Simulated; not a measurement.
# Simulated STM of Mo(110)-(rectangular two-atom cell)-I, longbridge site, part 2 of 3

Aim: Tersoff-Hamann images and vacuum spectra of Mo(110)-(rectangular two-atom cell)-I, longbridge site.

Plane-wave DFT, PBE-D3(BJ), built-in PAW (the session's first sound run).

So far, work function, upper face (eV): step 2 (relaxation) 3.43.

### Step 3. Band densities for the images

This step: plane-wave DFT, PBE-D3(BJ), built-in PAW; Tersoff-Hamann images.

In the Tersoff-Hamann model the current follows the density of the states between the Fermi level and the bias, at the tip's place. That density is a faint tail, so the mesh is dense, empty bands are added and converged tightly, and narrow windows give the spectrum.

Input file input.yaml:

```yaml
crystal:
  lattice:
    - [4.4547727215, 0.0, 0.0]
    - [0.0, 3.15, 0.0]
    - [0.0, 0.0, 26.2213855392]
  atoms:
    - { symbol: Mo, position: [0.0, 0.0, 0.3241628856] }
    - { symbol: Mo, position: [0.5, 0.5, 0.3241628856] }
    - { symbol: Mo, position: [0.0, 0.5, 0.4091082962] }
    - { symbol: Mo, position: [0.5, 0.0, 0.4091082962] }
    - { symbol: Mo, position: [0.0, 0.0, 0.4916445908] }
    - { symbol: Mo, position: [0.5, 0.5, 0.4951833203] }
    - { symbol: Mo, position: [0.0, 0.5, 0.5733194273] }
    - { symbol: Mo, position: [0.5, 0.0, 0.5777873048] }
    - { symbol: I, position: [0.0, 0.0, 0.6615961973] }
kpoints:
  mp_grid: { grid: [14, 20, 1] }
hamiltonian:
  xc: pbe
  dispersion: d3bj
scf:
  occupations: { method: fermi_dirac, width: 0.05 }
  convergence: { dr2_threshold: 1.0e-09 }
  n_extra_bands: 20
efield:
  axis: 3
  dipole_correction: true
  ramp_position: 0.97
  ramp_width: 0.06
output:
  band_densities:
    - { e_range: [-0.3, 0] }
    - { e_range: [-1.0, 0] }
    - { e_range: [-2.0, 0] }
    - { e_range: [0, 0.3] }
    - { e_range: [0, 1.0] }
    - { e_range: [0, 2.0] }
    - { e_range: [-2.0, -1.8] }
    - { e_range: [-1.8, -1.6] }
    - { e_range: [-1.6, -1.4] }
    - { e_range: [-1.4, -1.2] }
    - { e_range: [-1.2, -1.0] }
    - { e_range: [-1.0, -0.8] }
    - { e_range: [-0.8, -0.6] }
    - { e_range: [-0.6, -0.4] }
    - { e_range: [-0.4, -0.2] }
    - { e_range: [-0.2, 0.0] }
    - { e_range: [0.0, 0.2] }
    - { e_range: [0.2, 0.4] }
    - { e_range: [0.4, 0.6] }
    - { e_range: [0.6, 0.8] }
    - { e_range: [0.8, 1.0] }
    - { e_range: [1.0, 1.2] }
    - { e_range: [1.2, 1.4] }
    - { e_range: [1.4, 1.6] }
    - { e_range: [1.6, 1.8] }
    - { e_range: [1.8, 2.0] }
  band_residual_tolerance: 0.0001
  dos: { projected: true, e_range: [-5, 4] }
  write_potential: true
  write_density: true
  volumetric_format: npy
```

Started as:

```sh
$ dft run input.yaml --threads 4 --pin off --max-ram 6144MiB --backend cpu --events-out ev --progress --plain --runs-dir out
```

Numbers of over 12 decimals in the logs are rounded to 6 here.

The program printed:

```text
[...]
Crystal: 9 atoms, lattice volume = 367.952 Å³
Basis set: ecut = 420 eV, 7203 PW (Γ)
Bands: 85, of which v1, the nominal top of the filled ones, is band 65 counted from 1 (64 counted from 0)
Symmetry: 4 space group operations
[...]
k-points: 88 of 280
[...]
SCF iter   1: F=—  HF=-47162.265541 eV  |F-HF|=—  |Δ(HF+E_count)|=         —  Δρ=5.72e-3  dr2=3.34e0  ethr=1.77e-3  p=0.103 e·Å  D=5.08e-2 V/Å  ΔV_dip=-1.33 eV  dr2_dipole=1.36e0  V_vac-E_F(+/−)=3.37/4.70 eV  ⟨swp⟩=8.6  Hψ=34599  notcnv=0  defer=117
[...]
SCF iter  11: F=-47162.220334 eV  HF=-47162.220334 eV  |F-HF|=3.93e-10  |Δ(HF+E_count)|=  5.68e-10  Δρ=1.41e-7  dr2=2.46e-10  ethr=1.00e-12  p=0.096 e·Å  D=4.71e-2 V/Å  ΔV_dip=-1.24 eV  dr2_dipole=8.28e-12  V_vac-E_F(+/−)=3.42/4.66 eV  ⟨swp⟩=3.2  Hψ=14565  notcnv=0
SCF 1 converged in 11 iterations: F = -47162.220334 eV  dr2 = 2.46e-10
[...]
NSCF: frozen V_eff on 37 k-points
efield: sawtooth ramp at fractional position 0.9700 (kept from the solve that this one continues, or follows in the run), width 0.0600; the density the first Hamiltonian is built on has a dipole p = 0.096 e·Å; the dipole correction subtracts the counter field D = 4.71e-2 V/Å, which shifts the + side's vacuum level by -1.24 eV against the − side's; the planar-averaged density in the ramp window peaks in size at 5.0e-6 e/Å³
[...]
SCF converged after 11 iterations
Free energy (F): -47162.220334 eV
[...]
Internal energy: -47162.158931 eV  (E = F + TS)
E sigma→0 (E₀):  -47162.189632 eV
Entropy (-TS):   -0.061403 eV (-6.823 meV/atom)
Fermi energy:    5.865674 eV
Dipole field:    D = 0.047134 V/Å  (p = 0.095843 e·Å, saw-weighted, corrected)
Work function:   Φ+ = 3.4221 eV   Φ− = 4.6581 eV
[...]
--- Band table (eV; the first three rows and the last of 88) ---
  k-point 0: bands = [... 61 lower, 5.3352, 5.8867, 6.2142, 6.4644, 6.5266, 6.8595, 6.9187, 6.9910, ... 16 higher]
  k-point 1: bands = [... 61 lower, 5.1279, 5.9858, 6.2394, 6.4394, 6.5132, 6.6942, 6.9077, 7.0304, ... 16 higher]
  k-point 2: bands = [... 61 lower, 5.0852, 5.9970, 6.0729, 6.4682, 6.4742, 6.5493, 7.0079, 7.1222, ... 16 higher]
  k-point 87: bands = [... 61 lower, 6.3975, 6.7892, 6.9883, 6.9903, 7.1346, 7.2719, 7.2768, 7.2963, ... 16 higher]
--- Band densities, each state counted as filled ---
  window                                       electrons  max residual (eV)  cut levels
  e_range: [-0.3, 0]                            2.171429             3.9e-6           0
  e_range: [-1, 0]                              6.207143             3.9e-6           0
  e_range: [-2, 0]                             16.400000             3.9e-6           0
  e_range: [0, 0.3]                             2.721429             5.0e-5           0
  e_range: [0, 1]                              10.007143             5.0e-5           0
  e_range: [0, 2]                              23.528571             5.0e-5           0
  e_range: [-2, -1.8]                           2.228571             2.9e-6           0
  e_range: [-1.8, -1.6]                         2.471429             3.0e-6           0
  e_range: [-1.6, -1.4]                         2.028571             3.2e-6           0
  e_range: [-1.4, -1.2]                         1.700000             3.2e-6           0
  e_range: [-1.2, -1]                           1.764286             3.1e-6           0
  e_range: [-1, -0.8]                           1.321429             3.2e-6           0
  e_range: [-0.8, -0.6]                         1.142857             3.0e-6           0
  e_range: [-0.6, -0.4]                         1.007143             2.8e-6           0
  e_range: [-0.4, -0.2]                         1.214286             3.2e-6           0
  e_range: [-0.2, 0]                            1.521429             3.9e-6           0
  e_range: [0, 0.2]                             1.600000             4.8e-5           0
  e_range: [0.2, 0.4]                           1.935714             5.0e-5           0
  e_range: [0.4, 0.6]                           2.085714             4.9e-5           0
  e_range: [0.6, 0.8]                           1.914286             3.7e-5           0
  e_range: [0.8, 1]                             2.471429             3.8e-5           0
  e_range: [1, 1.2]                             2.578571             3.7e-5           0
  e_range: [1.2, 1.4]                           2.607143             3.3e-5           0
  e_range: [1.4, 1.6]                           2.528571             3.6e-5           0
  e_range: [1.6, 1.8]                           2.921429             4.6e-5           0
  e_range: [1.8, 2]                             2.885714             3.6e-5           0
```

Run time: 3 min. Hardware: 4 threads of Arm Neoverse V1, shared host; peak memory 2.9 GiB.

This step gave:

| Quantity | Value |
| --- | --- |
| energy at zero smearing | -47162.1896 eV |
| work function, upper face | 3.422 eV |
| work function, lower face | 4.658 eV |
| dipole along the normal | 0.09584 e·Å |
| decay constant at -0.3 V | 1.104 Å⁻¹ |
| decay constant at -1 V | 1.116 Å⁻¹ |
| decay constant at -2 V | 1.136 Å⁻¹ |
| decay constant at +0.3 V | 1.051 Å⁻¹ |
| decay constant at +1 V | 0.9711 Å⁻¹ |
| decay constant at +2 V | 0.7951 Å⁻¹ |
| step between the vacuum levels | -1.236 eV |

Tip height over the top atom over a1 and a2. Constant current at the density 7.174e-05 e/Å^3, sample bias +0.3 V.

Ten even steps from '_' (2.79 Å) to '@' (3.13 Å):
```
@@@@@@@@@@%%%%##**++++==--::::::::::--==++++**##%%%%@@@@@@@@
@@@@@@@@@@%%%%##**++++==--::::::::::--==++++**##%%%%@@@@@@@@
@@@@@@@@%%%%####**++====--::::::::::--====++**####%%%%@@@@@@
@@@@@@@@%%%%####**++==----::::..::::----==++**####%%%%@@@@@@
@@@@@@%%%%%%##****++==--::::......::::--==++****##%%%%%%@@@@
@@@@%%%%%%####**++====--::..........::--====++**####%%%%%%@@
%%%%%%%%####****++==--::::....__....::::--==++****####%%%%%%
%%%%%%%%####**++++==--::....______....::--==++++**####%%%%%%
%%%%%%####****++====--::..__________..::--====++****####%%%%
%%########****++==--::::..__________..::::--==++****########
##########**++++==--::::..__________..::::--==++++**########
##########**++++==--::....__________....::--==++++**########
##########**++++==--::::..__________..::::--==++++**########
%%########****++==--::::..__________..::::--==++****########
%%%%%%####****++====--::..__________..::--====++****####%%%%
%%%%%%%%####**++++==--::....______....::--==++++**####%%%%%%
%%%%%%%%####****++==--::::....__....::::--==++****####%%%%%%
@@@@%%%%%%####**++====--::..........::--====++**####%%%%%%@@
@@@@@@%%%%%%##****++==--::::......::::--==++****##%%%%%%@@@@
@@@@@@@@%%%%####**++==----::::..::::----==++**####%%%%@@@@@@
@@@@@@@@%%%%####**++====--::::::::::--====++**####%%%%@@@@@@
@@@@@@@@@@%%%%##**++++==--::::::::::--==++++**##%%%%@@@@@@@@
@@@@@@@@@@%%%%##**++++==--::::::::::--==++++**##%%%%@@@@@@@@
@@@@@@@@@@%%%%##****++==--::::::::::--==++****##%%%%@@@@@@@@
```
Columns: a1 from 0 to 0.967; rows upwards: a2 from 0 to 0.958.

Tip height over the top atom over a1 and a2. Constant current at the density 6.306e-06 e/Å^3, sample bias +1 V.

Ten even steps from '0' (4.979 Å) to '9' (5.017 Å):
```
999998877655433333455677889999
999998876654433333445667889999
999988776554333333345567788999
999888776544332223344567788899
888887765543322222334556778888
888877665433221112233456677888
887776655432211111223455667778
777766654332111011123345666777
777666554322100000122345566677
666665543321100000112334556666
666665543221000000012234556666
666665543221000000012234556666
666665543221000000012234556666
666665543321100000112334556666
777666554322100000122345566677
777766654332111011123345666777
887776655432211111223455667778
888877665433221112233456677888
888887765543322222334556778888
999888776544332223344567788899
999988776554333333345567788999
999998876654433333445667889999
999998877655433333455677889999
999998877655433333455677889999
```
Columns: a1 from 0 to 0.967; rows upwards: a2 from 0 to 0.958.

Tip height over the top atom over a1 and a2. Constant current at the density 4.459e-05 e/Å^3, sample bias +2 V.

Ten even steps from '_' (4.94 Å) to '@' (5.05 Å):
```
@@@@@@@@%%%%##**++====--::::......::::--====++**##%%%%@@@@@@
@@@@@@@@%%%%##**++==----::::......::::----==++**##%%%%@@@@@@
@@@@@@@@%%####**++==----::..........::----==++**####%%@@@@@@
@@@@@@%%%%####**++==--::::..........::::--==++**####%%%%@@@@
@@@@@@%%%%##****++==--::::..........::::--==++****##%%%%@@@@
@@@@%%%%%%##**++++==--::......__......::--==++++**##%%%%%%@@
%%%%%%%%####**++==----::....______....::----==++**####%%%%%%
%%%%%%%%####**++==--::::..__________..::::--==++**####%%%%%%
%%%%%%####****++==--::....__________....::--==++****####%%%%
%%%%%%####**++++==--::....__________....::--==++++**####%%%%
%%%%%%####**++++==--::....__________....::--==++++**####%%%%
%%%%%%####**++++==--::..______________..::--==++++**####%%%%
%%%%%%####**++++==--::....__________....::--==++++**####%%%%
%%%%%%####**++++==--::....__________....::--==++++**####%%%%
%%%%%%####****++==--::....__________....::--==++****####%%%%
%%%%%%%%####**++==--::::..__________..::::--==++**####%%%%%%
%%%%%%%%####**++==----::....______....::----==++**####%%%%%%
@@@@%%%%%%##**++++==--::......__......::--==++++**##%%%%%%@@
@@@@@@%%%%##****++==--::::..........::::--==++****##%%%%@@@@
@@@@@@%%%%####**++==--::::..........::::--==++**####%%%%@@@@
@@@@@@@@%%####**++==----::..........::----==++**####%%@@@@@@
@@@@@@@@%%%%##**++==----::::......::::----==++**##%%%%@@@@@@
@@@@@@@@%%%%##**++====--::::......::::--====++**##%%%%@@@@@@
@@@@@@@@%%%%##**++====--::::......::::--====++**##%%%%@@@@@@
```
Columns: a1 from 0 to 0.967; rows upwards: a2 from 0 to 0.958.

Tip height over the top atom over a1 and a2. Constant current at the density 6.852e-05 e/Å^3, sample bias -0.3 V.

Ten even steps from '0' (2.67 Å) to '9' (3.18 Å):
```
999988765432100000123456788999
999988765432100000123456788999
999988765432100000123456788999
999988765432100000123456788999
999988765432100000123456788999
999988765432100000123456788999
999988765432100000123456788999
999988765432100000123456788999
999988765432100000123456788999
999988765432100000123456788999
999988765432100000123456788999
999988765432100000123456788999
999988765432100000123456788999
999988765432100000123456788999
999988765432100000123456788999
999988765432100000123456788999
999988765432100000123456788999
999988765432100000123456788999
999988765432100000123456788999
999988765432100000123456788999
999988765432100000123456788999
999988765432100000123456788999
999988765432100000123456788999
999988765432100000123456788999
```
Columns: a1 from 0 to 0.967; rows upwards: a2 from 0 to 0.958.

Density over a1 and a2. Constant height 5 Å over the top atom, sample bias +1 V.

Ten even steps from '_' (6.06 × 1e-6 e/Å³) to '@' (6.53 × 1e-6 e/Å³):
```
@@@@@@@@@@%%%%##****++====----------====++****##%%%%@@@@@@@@
@@@@@@@@@@%%%%##**++++==--------------==++++**##%%%%@@@@@@@@
@@@@@@@@%%%%####**++====------::------====++**####%%%%@@@@@@
@@@@@@%%%%%%##****++==----::::::::::----==++****##%%%%%%@@@@
%%%%%%%%%%####**++====----::::::::::----====++**####%%%%%%%%
%%%%%%%%####**++++==----::::......::::----==++++**####%%%%%%
##########****++====--::::..........::::--====++****########
########****++++==--::::....______....::::--==++++****######
####******++++====--::....__________....::--====++++******##
**********++++==----::....__________....::----==++++********
********++++====--::::..______________..::::--====++++******
********++++====--::::..______________..::::--====++++******
********++++====--::::..______________..::::--====++++******
**********++++==----::....__________....::----==++++********
####******++++====--::....__________....::--====++++******##
########****++++==--::::....______....::::--==++++****######
##########****++====--::::..........::::--====++****########
%%%%%%%%####**++++==----::::......::::----==++++**####%%%%%%
%%%%%%%%%%####**++====----::::::::::----====++**####%%%%%%%%
@@@@@@%%%%%%##****++==----::::::::::----==++****##%%%%%%@@@@
@@@@@@@@%%%%####**++====------::------====++**####%%%%@@@@@@
@@@@@@@@@@%%%%##**++++==--------------==++++**##%%%%@@@@@@@@
@@@@@@@@@@%%%%##****++====----------====++****##%%%%@@@@@@@@
@@@@@@@@@@%%%%##****++====----------====++****##%%%%@@@@@@@@
```
Columns: a1 from 0 to 0.967; rows upwards: a2 from 0 to 0.958.

Table of local density of states 4 A over the top atom by energy, zero at the Fermi level; values in e/(Å³ eV):

```tsv
energy (eV)	mean over the cell	over I (atom 9)
-1.90	3.6e-6	4.7e-6
-1.70	3.0e-6	3.6e-6
-1.50	2.9e-6	4.0e-6
-1.30	1.9e-6	2.4e-6
-1.10	4.7e-6	6.6e-6
-0.90	1.1e-5	1.5e-5
-0.70	7.4e-6	9.8e-6
-0.50	1.0e-5	1.6e-5
-0.30	2.1e-5	2.9e-5
-0.10	2.4e-5	2.7e-5
0.10	2.8e-5	3.4e-5
0.30	3.3e-5	3.6e-5
0.50	3.9e-5	4.5e-5
0.70	3.8e-5	4.7e-5
0.90	8.5e-5	8.6e-5
1.10	8.7e-5	7.4e-5
1.30	7.6e-5	8.8e-5
1.50	2.3e-4	3.2e-4
1.70	1.6e-4	1.8e-4
1.90	3.1e-4	3.6e-4
```

States from -1 to 0 eV. Planar mean of the window's density against height over the top atom:

```tsv
height over the top atom (Å)	planar mean of the window's density (e/Å³)
1.50	0.00288
1.75	0.00177
2.00	0.00107
2.25	6.4e-4
2.50	3.8e-4
2.75	2.2e-4
3.00	1.3e-4
3.25	7.7e-5
3.50	4.4e-5
3.75	2.5e-5
4.00	1.5e-5
4.25	8.3e-6
4.50	4.7e-6
4.75	2.7e-6
5.00	1.5e-6
5.25	8.6e-7
5.50	4.9e-7
5.75	2.8e-7
6.00	1.6e-7
6.25	8.9e-8
6.50	5.1e-8
6.75	2.9e-8
7.00	1.6e-8
```

Projected DOS per atom over height of the atomic layer and energy from the Fermi level. Layers: Mo2 Mo2 Mo2 Mo2 I from below.

Ten even steps from '_' (0.09 states/eV) to '@' (1.91 states/eV), each cell a mean:
```
--====--__
======--__
**##**==__
@@@@@@%%..
@@##%%%%__
##%%##%%..
******%%..
##++++##..
**----++..
++::::==..
++....::..
**::::++__
%%----++__
%%****##..
##******::
**++++++..
##%%%%**..
++%%@@**==
**##**##==
==++++==::
::%%%%--==
..++++::==
```
Columns: height of the atomic layer (Å) from 8.5 to 17.3; rows upwards: energy from the Fermi level (eV) from -4.97 to 3.36.

Band density in the ca plane at fractional y = 0.000, with atoms of Mo and I within 0.2 Å of it.

Ten steps, logarithmic in the rise over the least value, from '0' (0.000 Å⁻³) to '9' (0.090 Å⁻³), each cell a mean:
```
99985312345777754355532434433211000000000000
88864333344577643355542454443210000000000000
66544455444455433356542345443210000000000000
65544567644334333467653233322100000000000000
65555778764433334688754222211100000000000000
55556888875433335788764321111000000000000000
55556788875433335788764321111000000000000000
65545678754333334577653222221100000000000000
66544556543444433456643234432110000000000000
77754444444566543355542355443210000000000000
89975323345677653355532444443210000000000000
99986312345777764355532414433311000000000000
```
Columns run along c (16.0 Å, from fractional 0.31 to 0.92 of the cell), rows up along a (4.5 Å). Atoms in or near the plane, at fractional coordinates: Mo at (0.32, 0.00), Mo at (0.41, 0.50), Mo at (0.49, 0.00), Mo at (0.58, 0.50), I at (0.66, 0.00).

[end of part 2 of 3]

[Logs are printed without paths, hosts, clocks, repeated set-up lines and the standing remarks that a program may print on its own settings, such as how far it seeks lower states.]

[Hosts, paths, dates, database ids (printed as entryN), source tags and the programs' standing remarks are cut or masked in the printed files.]
